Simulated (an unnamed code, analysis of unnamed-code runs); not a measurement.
# How often does H try the jump in MgH2 (P4_2/mnm)?

Aim: the prefactor of a hop in MgH2 (P4_2/mnm) (V_H hop (2.5 Å), charge +1) from the modes of the moving atom at the start and at the top of a path found beforehand. Model: a cell of 72 host atoms with 1 H taken out.

Main program and level: unnamed code; plane-wave PAW DFT, r2SCAN; finite-difference force constants of the moving atom alone.

**1. Starting point**

The cell holds 71 atoms: 24 Mg and 47 H. Its edges and angles: a = 8.970 Å, b = 8.970 Å, c = 8.990 Å, α = 90.0°, β = 90.0°, γ = 90.0°. It derives from MgH2 (space group P4_2/mnm). Nearest the centre at fractional (0.500, 0.500, 0.500): H47 at 1.13 Å, Mg61 at 1.66 Å, Mg67 at 1.66 Å, H64 at 2.39 Å, H9 at 2.39 Å, H70 at 2.39 Å, H15 at 2.39 Å, Mg42 at 3.17 Å. The cell carries charge +1.

The cell's shortest repeat is 9.0 Å.

**2. Vibrations of the moving atom at the start point**

Harmonic transition-state theory takes the prefactor from the modes at the minimum and at the top. Only the moving atom is displaced, by 0.02 Å, which takes six displaced runs and a reference; the host's atoms are held.

The input, qp1.start.modes/input.yaml:

```yaml
crystal:
  lattice:
    - [8.97000988, 0.0, 0.0]
    - [0.0, 8.97000988, 0.0]
    - [0.0, 0.0, 8.98962369]
  atoms:
    - { symbol: Mg, position: [0.24856859, 0.25015176, 0.16635515] }
    - { symbol: Mg, position: [0.00504199, -0.00510169, 0.00018357] }
    - { symbol: H, position: [0.34673291, 0.34851442, 0.00019568] }
    - { symbol: H, position: [0.40073523, 0.09717352, 0.16782001] }
    - { symbol: H, position: [0.15254678, 0.15107153, 0.00018711] }
    - { symbol: H, position: [0.09759592, 0.40346477, 0.16824171] }
    - { symbol: Mg, position: [0.24736017, 0.25106152, 0.50019702] }
    - { symbol: Mg, position: [-0.00559442, 0.00553182, 0.33118655] }
    - { symbol: H, position: [0.34793104, 0.35501453, 0.33621972] }
    - { symbol: H, position: [0.39957103, 0.09825598, 0.50018354] }
    - { symbol: H, position: [0.15123427, 0.1548723, 0.33348045] }
    - { symbol: H, position: [0.09324727, 0.40110115, 0.50019441] }
    - { symbol: Mg, position: [0.24857147, 0.25015651, 0.83402915] }
    - { symbol: Mg, position: [-0.0056019, 0.00554105, 0.66917819] }
    - { symbol: H, position: [0.3479489, 0.35499361, 0.66417031] }
    - { symbol: H, position: [0.40072467, 0.09716126, 0.83254513] }
    - { symbol: H, position: [0.15122696, 0.15487155, 0.66690488] }
    - { symbol: H, position: [0.0975934, 0.40346603, 0.83213722] }
    - { symbol: Mg, position: [0.2533855, 0.74656104, 0.16837294] }
    - { symbol: Mg, position: [0.0003187, 0.50054724, 0.00019128] }
    - { symbol: H, position: [0.35010603, 0.84327471, 0.00016954] }
    - { symbol: H, position: [0.40627742, 0.5936455, 0.17057492] }
    - { symbol: H, position: [0.15664782, 0.6498505, 0.00017631] }
    - { symbol: H, position: [0.09989175, 0.90008782, 0.17160578] }
    - { symbol: Mg, position: [0.2266716, 0.77326071, 0.50017021] }
    - { symbol: Mg, position: [-0.00120128, 0.50002097, 0.33378031] }
    - { symbol: H, position: [0.35140227, 0.84109942, 0.34115311] }
    - { symbol: H, position: [0.15881868, 0.64854829, 0.34115658] }
    - { symbol: H, position: [0.08538841, 0.91460323, 0.50018067] }
    - { symbol: Mg, position: [0.25338192, 0.74655409, 0.83196989] }
    - { symbol: Mg, position: [-0.00120319, 0.50002967, 0.66659962] }
    - { symbol: H, position: [0.3514119, 0.84108349, 0.65918761] }
    - { symbol: H, position: [0.40628058, 0.59363789, 0.82979737] }
    - { symbol: H, position: [0.15881921, 0.64854389, 0.65919327] }
    - { symbol: H, position: [0.09988415, 0.90008113, 0.82874729] }
    - { symbol: Mg, position: [0.75381136, 0.24612132, 0.16415609] }
    - { symbol: Mg, position: [0.49938539, -0.00037719, 0.00017909] }
    - { symbol: H, position: [0.85101654, 0.34582068, 0.00019206] }
    - { symbol: H, position: [0.90359819, 0.09627462, 0.16450235] }
    - { symbol: H, position: [0.65404045, 0.14899704, 0.00019134] }
    - { symbol: H, position: [0.60325865, 0.39674394, 0.1543144] }
    - { symbol: Mg, position: [0.7500943, 0.24984882, 0.50019059] }
    - { symbol: Mg, position: [0.49990305, 0.00114795, 0.33376887] }
    - { symbol: H, position: [0.84079107, 0.35181568, 0.33354735] }
    - { symbol: H, position: [0.89937387, 0.10052239, 0.50017904] }
    - { symbol: H, position: [0.64805999, 0.15920721, 0.33354599] }
    - { symbol: H, position: [0.5890269, 0.41097457, 0.50018714] }
    - { symbol: Mg, position: [0.75380671, 0.2461237, 0.83622629] }
    - { symbol: Mg, position: [0.49990046, 0.00114153, 0.66659035] }
    - { symbol: H, position: [0.84077974, 0.35182856, 0.66683237] }
    - { symbol: H, position: [0.90359415, 0.09627594, 0.83586798] }
    - { symbol: H, position: [0.64805419, 0.15920655, 0.66683132] }
    - { symbol: H, position: [0.60325429, 0.39673678, 0.84607421] }
    - { symbol: Mg, position: [0.74979191, 0.75136856, 0.16635847] }
    - { symbol: Mg, position: [0.49760498, 0.50234318, 0.00019464] }
    - { symbol: H, position: [0.84891785, 0.84734795, 0.0001919] }
    - { symbol: H, position: [0.90274007, 0.59916263, 0.16783392] }
    - { symbol: H, position: [0.65140576, 0.65324601, 0.0001909] }
    - { symbol: H, position: [0.59651416, 0.90239115, 0.16823849] }
    - { symbol: Mg, position: [0.74886484, 0.75257545, 0.50019198] }
    - { symbol: Mg, position: [0.517561, 0.4823725, 0.31693955] }
    - { symbol: H, position: [0.84509897, 0.84867115, 0.33348544] }
    - { symbol: H, position: [0.9016453, 0.60032829, 0.5001872] }
    - { symbol: H, position: [0.64489678, 0.6520372, 0.33621192] }
    - { symbol: H, position: [0.59886175, 0.90672735, 0.50018224] }
    - { symbol: Mg, position: [0.74979841, 0.75137049, 0.83402494] }
    - { symbol: Mg, position: [0.51758351, 0.48236815, 0.68344503] }
    - { symbol: H, position: [0.84510171, 0.84868006, 0.66689072] }
    - { symbol: H, position: [0.90274551, 0.59916765, 0.83255026] }
    - { symbol: H, position: [0.64492436, 0.65202651, 0.66417522] }
    - { symbol: H, position: [0.59651253, 0.90238591, 0.83212779] }
  symmetry: { detect: false }
total_charge: 1
basis:
  ecutwfc: 500
  xc_grid: 2
hamiltonian:
  xc: r2scan
kpoints:
  mp_grid: { grid: [1, 1, 1] }
scf:
  occupations: { method: fixed }
  max_iter: 100
phonons:
  supercell: [1, 1, 1]
  displaced_sites: [46]
  amplitude: 0.02
```

Started as:

```sh
$ dft run input.yaml --threads 4 --pin off --max-ram 7536MiB --backend cpu --events-out ev --progress --plain --runs-dir out
```

Numbers of over 12 decimals in the logs are rounded to 6 here.

What it wrote:

```text
[... repeated set-up lines and file paths are left out, and long positions are rounded to six places ...]
Warning: basis.xc_grid 2: finite-displacement phonons take 5 at the least, and a number is run as typed, so the frequencies can be off [figures from the program's tests cut]
Engine: dft, aarch64-unknown-linux-gnu
Pseudopotentials: kind: paw
Pseudopotential: Mg, paw, valence charge 10, recommended cutoff 500 eV (meta_gga), Mg.paw
Pseudopotential: H, paw, valence charge 1, recommended cutoff 500 eV (meta_gga), H.paw
Functional definition: r2SCAN
  parameter k0 = 0.174
  parameter k1 = 0.065
  parameter a1 = 4.9479
  exchange = r2scan_x(k0 = k0, k1 = k1, a1 = a1)
  correlation = r2scan_c
Crystal: 71 atoms, lattice volume = 723.315 Å³
Basis set: ecut = 500 eV, 18333 PW (Γ), exchange–correlation on 144×144×144 points (8 copies of the dense FFT grid, shifted against one another)
Bands: 214, of which v1, the nominal top of the filled ones, is band 143 counted from 1 (142 counted from 0)
Symmetry: 1 space group operations
k-points: 1
Non-local potential: Mg, projectors of the file, l = 0: 3, l = 1: 2, l = 2: 1
Non-local potential: H, projectors of the file, l = 0: 2, l = 1: 1
PAW form: soft (Blöchl's): semilocal exchange-correlation on the pseudo side does not see the compensation charge
PAW frozen core: Mg, regenerated for the run's functional (the file was generated under x = pbe(κ = 0.804, μ = 0.219515), c = pbe(β = 0.066725))
PAW one-centre angular grid: Mg, 302 points (default); XC on 224 Gauss nodes
PAW one-centre angular grid: H, 302 points (default); XC on 160 Gauss nodes
Initial density: superposition of atomic densities (neutral atoms scaled as one to the charged cell's electrons: chi_scale 0, normalization atom), corrected by the library's trained network
Initial wavefunctions: pseudopotential atomic-orbital guess
Functional: x = r2scan, c = r2scan; τ floored in thin density (d = 2e-4 eV/Å³)
SCF iter   1: F=—  HF=-47004.392645 eV  |F-HF|=—  |Δ(HF+E_count)|=         —  Δρ=1.40e-2  dr2=7.05e-1  dr2_τ=1.04e-1  ethr=1.77e-3  ⟨swp⟩=5.0  Hψ=682  notcnv=0  defer=68
preconditioner: auto → Resta (q_TF=auto, 2.337 Å⁻¹)  ε∞=2.5  [insulator: Δε(μ)=4.427 eV  Ē_g=10.754 eV  n_scr=170 (ndim 8)  ℏωp=13.4 eV  f_vac=0.002  ε∞_Penn≈2.5]
SCF iter   2: F=—  HF=-47004.551515 eV  |F-HF|=—  |Δ(HF+E_count)|=   1.59e-1  Δρ=6.22e-3  dr2=1.81e-1  dr2_τ=3.73e-3  ethr=2.46e-4  ⟨swp⟩=2.0  Hψ=371  notcnv=0  defer=66
SCF iter   3: F=—  HF=-47004.548423 eV  |F-HF|=—  |Δ(HF+E_count)|=   3.09e-3  Δρ=1.07e-3  dr2=9.02e-3  dr2_τ=2.57e-4  ethr=6.33e-5  ⟨swp⟩=3.0  Hψ=270  notcnv=0  defer=69
SCF iter   4: F=—  HF=-47004.551731 eV  |F-HF|=—  |Δ(HF+E_count)|=   3.31e-3  Δρ=2.03e-4  dr2=3.71e-4  dr2_τ=8.88e-6  ethr=3.15e-6  ⟨swp⟩=2.0  Hψ=197  notcnv=0  defer=69
SCF iter   5: F=—  HF=-47004.552024 eV  |F-HF|=—  |Δ(HF+E_count)|=   2.93e-4  Δρ=3.18e-5  dr2=7.90e-6  dr2_τ=1.19e-7  ethr=1.30e-7  ⟨swp⟩=2.0  Hψ=196  notcnv=0  defer=69
SCF iter   6: F=—  HF=-47004.552373 eV  |F-HF|=—  |Δ(HF+E_count)|=   3.49e-4  Δρ=6.05e-6  dr2=2.56e-7  dr2_τ=4.50e-9  ethr=2.76e-9  ⟨swp⟩=2.0  Hψ=333  notcnv=0  defer=69
SCF iter   7: F=—  HF=-47004.552373 eV  |F-HF|=—  |Δ(HF+E_count)|=   1.26e-7  Δρ=1.78e-6  dr2=1.93e-8  dr2_τ=4.04e-10  ethr=8.95e-11  ⟨swp⟩=2.0  Hψ=291  notcnv=0  defer=69
SCF iter   8: F=-47004.552373 eV  HF=-47004.552373 eV  |F-HF|=9.68e-10  |Δ(HF+E_count)|=   1.08e-8  Δρ=3.86e-7  dr2=9.78e-10  dr2_τ=4.93e-11  ethr=1.00e-12  ⟨swp⟩=21.0  Hψ=1716  notcnv=0
SCF 1 converged in 8 iterations: F = -47004.552373 eV  dr2 = 9.78e-10
  greatest PAW one-centre occupation: 1.000 electrons in one spin orbital (limit 2), on the Mg atom at site 24 (counted from 0), in its partial waves of l = 0
Initial density: handed on by an earlier stage of this run
Initial wavefunctions: those handed on with the density
iter 1 solved again at ethr=1.00e-12 eV; its pass at ethr=3.10e-3 eV (dr2=1.05e-9 eV) is discarded
SCF iter   1: F=—  HF=-47004.552373 eV  |F-HF|=—  |Δ(HF+E_count)|=         —  Δρ=3.86e-7  dr2=9.77e-10  dr2_τ=4.94e-11  ethr=1.00e-12  ⟨swp⟩=2.0  Hψ=700  notcnv=0
[...]
SCF 2 converged in 2 iterations: F = -47004.552373 eV  dr2 = 3.83e-10
[...]
SCF 3 converged in 6 iterations: F = -47004.551783 eV  dr2 = 4.12e-11
[...]
SCF 4 converged in 5 iterations: F = -47004.551787 eV  dr2 = 4.25e-12
[...]
SCF 5 converged in 6 iterations: F = -47004.551778 eV  dr2 = 4.16e-11
[...]
SCF 6 converged in 5 iterations: F = -47004.551793 eV  dr2 = 4.60e-12
[...]
SCF iter   3: F=—  HF=-47004.550658 eV  |F-HF|=—  |Δ(HF+E_count)|=   2.89e-6  Δρ=1.01e-5  dr2=7.93e-7  dr2_τ=1.28e-8  ethr=1.49e-8  ⟨swp⟩=2.0  Hψ=263  notcnv=0  defer=56
SCF iter   4: F=—  HF=-47004.550998 eV  |F-HF|=—  |Δ(HF+E_count)|=   3.40e-4  Δρ=1.55e-6  dr2=1.19e-8  dr2_τ=4.38e-10  ethr=2.77e-10  ⟨swp⟩=2.0  Hψ=288  notcnv=0  defer=56
SCF iter   5: F=—  HF=-47004.550998 eV  |F-HF|=—  |Δ(HF+E_count)|=   1.48e-8  Δρ=3.85e-7  dr2=1.05e-9  dr2_τ=2.01e-11  ethr=4.15e-12  ⟨swp⟩=2.0  Hψ=291  notcnv=0  defer=56
SCF iter   6: F=-47004.550998 eV  HF=-47004.550998 eV  |F-HF|=1.46e-11  |Δ(HF+E_count)|=  8.73e-10  Δρ=6.69e-8  dr2=3.36e-11  dr2_τ=5.74e-13  ethr=1.00e-12  ⟨swp⟩=4.0  Hψ=647  notcnv=0
SCF 7 converged in 6 iterations: F = -47004.550998 eV  dr2 = 3.36e-11
iter 1 solved again at ethr=6.22e-10 eV; its pass at ethr=3.10e-3 eV (dr2=1.78e-6 eV) is discarded
SCF iter   1: F=—  HF=-47004.550994 eV  |F-HF|=—  |Δ(HF+E_count)|=         —  Δρ=3.08e-5  dr2=1.77e-6  dr2_τ=3.96e-7  ethr=6.22e-10  ⟨swp⟩=2.0  Hψ=537  notcnv=0  defer=56
SCF iter   2: F=—  HF=-47004.550994 eV  |F-HF|=—  |Δ(HF+E_count)|=   6.32e-8  Δρ=1.60e-5  dr2=4.85e-7  dr2_τ=8.64e-8  ethr=6.18e-10  ⟨swp⟩=2.0  Hψ=181  notcnv=0  defer=56
SCF iter   3: F=—  HF=-47004.550994 eV  |F-HF|=—  |Δ(HF+E_count)|=   6.37e-7  Δρ=9.60e-7  dr2=5.48e-9  dr2_τ=1.05e-10  ethr=1.70e-10  ⟨swp⟩=2.0  Hψ=191  notcnv=0  defer=56
SCF iter   4: F=—  HF=-47004.550994 eV  |F-HF|=—  |Δ(HF+E_count)|=   3.45e-9  Δρ=1.63e-7  dr2=1.14e-10  dr2_τ=1.27e-11  ethr=1.92e-12  ⟨swp⟩=2.0  Hψ=287  notcnv=0  defer=56
SCF iter   5: F=-47004.550994 eV  HF=-47004.550994 eV  |F-HF|=0.00e0  |Δ(HF+E_count)|=  1.02e-10  Δρ=2.26e-8  dr2=2.66e-12  dr2_τ=1.26e-13  ethr=1.00e-12  ⟨swp⟩=4.0  Hψ=537  notcnv=0
SCF 8 converged in 5 iterations: F = -47004.550994 eV  dr2 = 2.66e-12
SCF converged after 2 iterations
Free energy (F): -47004.552373 eV
Harris-Foulkes:  -47004.552373 eV  (|F-HF|=3.20e-10)
Internal energy: -47004.552373 eV  (E = F + TS)
E sigma→0 (E₀):  -47004.552373 eV
Fermi energy:    1.315300 eV
--- Per-component energies (eV) ---
  E_band       = -9352.167018
  E_kinetic    = 2482.617630
  E_local      = -41436.811166  (includes V_loc(G=0)·N_el)
  E_nonlocal   = 2359.764252
  E_hartree    = 14889.704220
  E_xc         = -1091.894363
  E_vxc        = -1550.947193  (∫ρ·V_xc dr)
  E_paw        = -7134.222307  (= ΣΔE_a)
  E_vpaw       = -1070.665448  (= ΣTr[D̂ρ^β])
  E_aug_tail   = -0.022228  (compensation charges beyond the density's cutoff)
  E_vtau       = 84.488753  (kinetic-family band-sum trace: ∫τ·v_τ [+ j·A + Jᵃ·Aᵃ] dr)
  E_ewald      = -17073.059416
  E_core_change = -0.628996  (= ΣΔE_core)
  E_smearing   = -0.000000  (= −TS)
  E_closure    = -0.000000  (closes the sum)
  E_deformation_potential = 10.100564  (in the stress; not in F)
  Σ components = -47004.552373   (vs F -47004.552373, Δ=0.00e0)
--- Forces (eV/Å), atoms counted from 1 ---
  atom   1  Mg    -0.00171148    -0.00083295     0.00051783
  atom   2  Mg    -0.00110560     0.00113200    -0.00014868
  [... 4 atoms left out ...]
  atom   7  Mg    -0.00153982    -0.00180816    -0.00019915
  [... 1 atom left out ...]
  atom   9  H      0.00026295    -0.00088851    -0.00095149
  [... 5 atoms left out ...]
  atom  15  H      0.00027434    -0.00058431     0.00087234
  [... 26 atoms left out ...]
  atom  42  Mg     0.00076336    -0.00107461    -0.00013775
  [... 4 atoms left out ...]
  atom  47  H      0.00014889    -0.00062805     0.00008328
  [... 12 atoms left out ...]
  atom  60  Mg     0.00208234     0.00151544    -0.00016240
  atom  61  Mg    -0.00016233     0.00068266     0.00024478
  [... 2 atoms left out ...]
  atom  64  H      0.00085392    -0.00045873    -0.00091363
  [... 2 atoms left out ...]
  atom  67  Mg    -0.00071089     0.00064364    -0.00036627
  [... 2 atoms left out ...]
  atom  70  H      0.00062698    -0.00041650     0.00090050
  [... 1 atom left out ...]
  max |Σ_I F_I| component: 6.35e-3 eV/Å
--- Band table (eV) ---
  k-point 0: bands = ["-74.9357", "-74.9354", "-74.8689", "-74.6767", [... 206 left out ...] "14.4975", "14.5256", "14.5356", "14.5707"]
--- Phonons: 6 displaced members + reference (amplitude 0.02 Å, Σ member SCF iterations 33) ---
  symmetry images taken by strict's conditions (phonons.symmetry_images: auto; settled by no image being taken that strict refuses)
  force constants formed among 1 of 71 sites (H 46); the other 70 at rest. The modes move the named sites alone.
  the frequencies, the zero-point energy and the sums are of the block with the acoustic sum rule laid on its rows. Row sums over every site: 2.3e-2 eV/Å² at the most
  transpose residual: 1.0e-5 eV/Å²
  largest component of a force at the reference: 6.3e-4 eV/Å on a named site, 4.2e-3 eV/Å on a site at rest
  frequencies among the named sites at Γ of the cell (cm⁻¹): 703.02 1038.90 1363.18
  unstable modes among the named sites: 0
  frequencies as built, with no sum rule (cm⁻¹): 703.08 1044.79 1363.10
  zero-point energy: 0.192492 eV/cell   skipped modes (ω ≤ 0): 0
  not written: the harmonic force-constant file, the file of eigenvectors (these modes' are written with the force constants), the density of states and the dispersion, which are of every site
```

Wall time 39 s (4 threads of Arm Neoverse V2, shared host); peak memory 1.1 GiB; 2.5 min of CPU time.

In the SCF lines HF is the Harris–Foulkes energy and dr2 the Hartree energy of the density residual, in eV; the loop may stop once dr2 is under the threshold and the program's other checks hold. Hψ counts applications of the Hamiltonian.

Numbers from this step:

```yaml
free_energy: -47004.5524 eV
frequencies_of_moving_atom: 703.0, 1039, 1363 cm⁻¹ (negative: imaginary)
```

The three modes are 703, 1039 and 1363 cm⁻¹: all real, a minimum for this atom with the others held.

[end of part 1 of 2]

[Logs are printed without paths, hosts, clocks, repeated set-up lines and the standing remarks that a program may print on its own settings, such as how far it seeks lower states.]

[Hosts, paths, dates, database ids (printed as entryN), source tags and the programs' standing remarks are cut or masked in the printed files.]
